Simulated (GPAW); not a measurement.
**YN (honeycomb monolayer): G0W0 with GPAW, start to end**

How does a plane-wave GW calculation on YN (honeycomb monolayer) run from the first input to the gap?

Method: LDA and many-body steps on it, plane waves, in GPAW 26.7.0.

Report form: the programs' logs are mostly left out.

### 1. Starting point

The cell holds 2 atoms: 1 Y and 1 N. Cell: a = 3.987 Å, b = 3.987 Å, c = 11.400 Å, α = 90.0°, β = 90.0°, γ = 120.0°. Vacuum lies along c.

Structure file:

```cif
data_structure
_symmetry_space_group_name_H-M 'P 1'
_symmetry_Int_Tables_number 1
_cell_length_a 3.9865
_cell_length_b 3.9865
_cell_length_c 11.4000
_cell_angle_alpha 90.000
_cell_angle_beta 90.000
_cell_angle_gamma 120.000
_cell_volume 156.90
loop_
_atom_site_label
_atom_site_type_symbol
_atom_site_fract_x
_atom_site_fract_y
_atom_site_fract_z
_atom_site_occupancy
Y1 Y 0.33333 0.66667 0.48246 1
N2 N 0.66667 0.33333 0.51754 1
```

The start is a generated structure, not a measured one.

### 2. Relaxation

This step: GPAW 26.7.0; DFT, LDA, plane waves, PAW.

Gaps follow bond lengths, so the structure is brought to rest first.

run.py reads:

```python
import json
import numpy as np
from gpaw.mpi import world
from ase import Atoms
from ase.constraints import FixSymmetry
from ase.filters import FrechetCellFilter
from ase.optimize import BFGS
from gpaw import GPAW, PW, FermiDirac

atoms = Atoms(['Y', 'N'],
    cell=[[3.9865393728, 0.0000000000, 0.0000000000],
      [-1.9932696864, 3.4524443700, 0.0000000000],
      [0.0000000000, 0.0000000000, 11.4000000000]],
    scaled_positions=[[0.3333333333, 0.6666666667, 0.4824561404],
      [0.6666666667, 0.3333333333, 0.5175438596]],
    pbc=(True, True, False))
atoms.set_constraint(FixSymmetry(atoms))
atoms.calc = GPAW(mode=PW(700),
    xc='LDA',
    kpts={'size': (9, 9, 1), 'gamma': True},
    occupations=FermiDirac(0.02),
    convergence={'density': 1e-5},
    txt='relax.txt')
steps = []
opt = BFGS(FrechetCellFilter(atoms, mask=[1, 1, 0, 0, 0, 1]), logfile='bfgs.log')
opt.attach(lambda: steps.append([atoms.get_potential_energy(), atoms.cell[:], atoms.positions.copy(), atoms.get_forces()]))
converged = opt.run(fmax=0.03, steps=50)
res = {'converged': bool(converged), 'steps': steps, 'cell': atoms.cell[:], 'frac': atoms.get_scaled_positions()}

if world.rank == 0:
    with open('result.json', 'w') as f:
        json.dump(res, f, default=lambda x: x.tolist())
```

Command:

```sh
> mpirun -n 8 gpaw python run.py
```

The job ended after 35 s (8 MPI ranks of Arm Neoverse V1, shared host; peak memory 1.8 GiB).

Relaxation path:

```
step  energy less that of the first step (eV)  largest force (eV/Å)
   1                                   0.0000                1.6328
   2                                  -0.3645                1.2686
   3                                  -0.6279                0.0430
   4                                  -0.6854                0.3766
   5                                  -0.6892                0.3247
   6                                  -0.7055                0.1657
   7                                  -0.7235                0.0673
   8                                  -0.7308                0.0165
   9                                  -0.7304                0.0024
```

The atoms that moved most (Å):

```
atom     dx     dy      dz  length
  Y1  0.000  0.000   0.199   0.199
  N2  0.000  0.000  -0.199   0.199
```

Final coordinates:

```xyz
2
Lattice="3.7289 0.0000 0.0000 -1.8645 3.2294 0.0000 0.0000 0.0000 11.4000" Properties=species:S:1:pos:R:3
Y     0.0000    2.1529    5.6992
N     1.8645    1.0765    5.7011
```

### 3. Ground state

The ground-state density comes first.

run.py reads:

```python
import json
import numpy as np
from gpaw.mpi import world
from ase import Atoms
from gpaw import GPAW, PW, FermiDirac

atoms = Atoms(['Y', 'N'],
    cell=[[3.7289425649, 0.0000000000, 0.0000000000],
      [-1.8644712824, 3.2293589904, 0.0000000000],
      [0.0000000000, 0.0000000000, 11.4000000000]],
    scaled_positions=[[0.3333333333, 0.6666666667, 0.4999305518],
      [0.6666666667, 0.3333333333, 0.5000985722]],
    pbc=(True, True, False))
calc = GPAW(mode=PW(600),
    xc='LDA',
    kpts={'size': (9, 9, 1), 'gamma': True},
    occupations=FermiDirac(0.001),
    nbands=-7,
    convergence={'density': 1e-6, 'bands': -3},
    maxiter=100,
    txt='gs.txt')
atoms.calc = calc
res = {'energy': atoms.get_potential_energy()}
kpts = calc.get_ibz_k_points()
res['kpts'] = kpts
res['eigenvalues'] = [calc.get_eigenvalues(kpt=k) for k in range(len(kpts))]
res['n_electrons'] = calc.get_number_of_electrons()
calc.write('gs.gpw')

if world.rank == 0:
    with open('result.json', 'w') as f:
        json.dump(res, f, default=lambda x: x.tolist())
```

Command:

```sh
> mpirun -n 8 gpaw python run.py
```

Wall time 6.3 s (8 MPI ranks); peak memory 1.4 GiB; 50 s of CPU time.

Numbers from this step:

* total energy: -15.74 eV
* gap: 0.5926 eV
* k of the valence top: 0.3333, 0.3333, 0
* k of the conduction bottom: 0, 0, 0
* least direct gap: 1.710 eV

The gap is indirect, with the least direct gap 1.12 eV higher.

### 4. Empty states on the mesh, 9×9×1 mesh, 233 bands

The sums over transitions need many empty states on a uniform mesh; this step solves for them.

run.py reads:

```python
import json
import numpy as np
from gpaw.mpi import world
from gpaw import GPAW

calc = GPAW('gs.gpw').fixed_density(kpts={'size': (9, 9, 1), 'gamma': True},
    nbands=271,
    convergence={'bands': 233},
    txt='nscf.txt')
calc.write('full.gpw', mode='all')
res = {}
kpts = calc.get_ibz_k_points()
res['kpts'] = kpts
res['eigenvalues'] = [calc.get_eigenvalues(kpt=k) for k in range(len(kpts))]
res['n_electrons'] = calc.get_number_of_electrons()

if world.rank == 0:
    with open('result.json', 'w') as f:
        json.dump(res, f, default=lambda x: x.tolist())
```

Command:

```sh
> mpirun -n 8 gpaw python run.py
```

It took 1.9 min on 8 MPI ranks; peak memory 1.9 GiB.

Numbers from this step:

```
gap                                                           : 0.5926 eV
k of the valence top                                          : 0.3333, 0.3333, 0
k of the conduction bottom                                    : 0, 0, 0
least direct gap                                              : 1.710 eV
k points computed                                             : 12
lowest point of the top converged band, above the valence top : 77.6435 eV
```

On this mesh the gap is 0.593 eV.

### 5. Screening and self-energy, 9×9×1 mesh, 103 bands, screening to 48 eV

Now the one-shot GW correction: screening in the RPA, then the self-energy of the levels asked for.

This step: G0W0 on LDA, plane waves, PAW.

run.py reads:

```python
import json
import numpy as np
from gpaw.mpi import world
from gpaw.response.g0w0 import G0W0

gw = G0W0('full.gpw',
    filename='gw',
    kpts=[0, 6],
    bands=(6, 10),
    ecut=48,
    nbands=103,
    truncation='2D',
    integrate_gamma='sphere',
    q0_correction=True,
    frequencies={'type': 'nonlinear', 'domega0': 0.15, 'omega2': 15.0},
    eta=0.1,
    nblocksmax=True)
gw.calculate()
res = {mode: {k: v for k, v in r.items() if k != 'sigma_eskwn'}
       for mode, r in gw.all_results.items()}

if world.rank == 0:
    with open('result.json', 'w') as f:
        json.dump(res, f, default=lambda x: x.tolist())
```

Command:

```sh
> mpirun -n 8 gpaw python run.py
```

It took 1.7 min on 8 MPI ranks; peak memory 3.1 GiB.

Numbers from this step:

* G0W0 gap on the points computed: 2.150 eV
* least direct G0W0 gap on the computed points: 3.511 eV
* Z at the valence top: 0.7503
* Z at the conduction bottom: 0.8276
* starting gap on the mesh: 0.5926 eV
* k of the valence top: 0.3333, 0.3333, 0
* k of the conduction bottom: 0, 0, 0

The gap on the mesh goes from 0.59 eV to 2.15 eV, a correction of +1.56 eV.

Limits: finite bands, cutoff and mesh; no spin-orbit coupling. v1 is the top filled band, c1 the lowest empty one. The levels before and after the correction (eV, zero at the valence-band top of each column):

```
           conduction bottom  valence top
Kohn-Sham               0.59         0.00
     G0W0               2.15         0.00
```

```
                        level  energy (eV)
Kohn-Sham                Γ v2       -2.096
Kohn-Sham                Γ v1       -1.117
Kohn-Sham                Γ c1        0.593
Kohn-Sham                Γ c2        2.952
Kohn-Sham  (0.333 0.333 0) v2       -1.391
Kohn-Sham  (0.333 0.333 0) v1        0.000
Kohn-Sham  (0.333 0.333 0) c1        2.416
Kohn-Sham  (0.333 0.333 0) c2        2.643
     G0W0                Γ v2       -1.913
     G0W0                Γ v1       -1.361
     G0W0                Γ c1        2.150
     G0W0                Γ c2        4.290
     G0W0  (0.333 0.333 0) v2       -1.165
     G0W0  (0.333 0.333 0) v1        0.000
     G0W0  (0.333 0.333 0) c1        4.575
     G0W0  (0.333 0.333 0) c2        5.021
```

### 6. Where the time went

Times are wall times on 8 MPI ranks of Arm Neoverse V1, shared host, good to a factor of about two.

```
                     step     time  share  memory (GiB)
               relaxation     35 s   14 %           1.8
             ground state    6.3 s    2 %           1.4
 empty states on the mesh  1.9 min   44 %           1.9
screening and self-energy  1.7 min   40 %           3.1
```

### 7. Summary of results

```json
{
  "LDA gap": "0.59 eV, indirect",
  "G0W0 gap on the mesh": "2.15 eV",
  "GW settings": "9×9×1 mesh, 103 bands, screening to 48 eV, full frequency, Hilbert transform",
  "known limits": "not at the basis limit; no spin-orbit coupling"
}
```

G0W0 moves the gap on the mesh from 0.59 eV to 2.15 eV (+1.56 eV), with Z of 0.75 and 0.83 at the edges. Only 2 of the mesh's irreducible points were corrected, so a valley elsewhere could overtake. Bands and cutoff are finite, so the gap is not at the basis limit. The miss can reach some tenths of an eV and take either sign; the mesh is an error of its own. These stock PAW sets were not made for GW. In the G0W0 run levels were corrected at 2 k points alone, so a gap called «on the mesh» is the least over those, and an edge elsewhere would be missed. The many-body steps are scalar-relativistic: spin-orbit coupling is not in them.

[Paths, hosts, dates, memory and timing lines, banners, echoed tables and standing remarks are left out of the program output.]

[Logs are printed without paths, hosts, clocks, repeated set-up lines and the standing remarks that a program may print on its own settings, such as how far it seeks lower states.]

[Runs of the session that timed out or met a known fault of the program may be left out.]

[Hosts, paths, dates, database ids (printed as entryN), source tags and the programs' standing remarks are cut or masked in the printed files.]
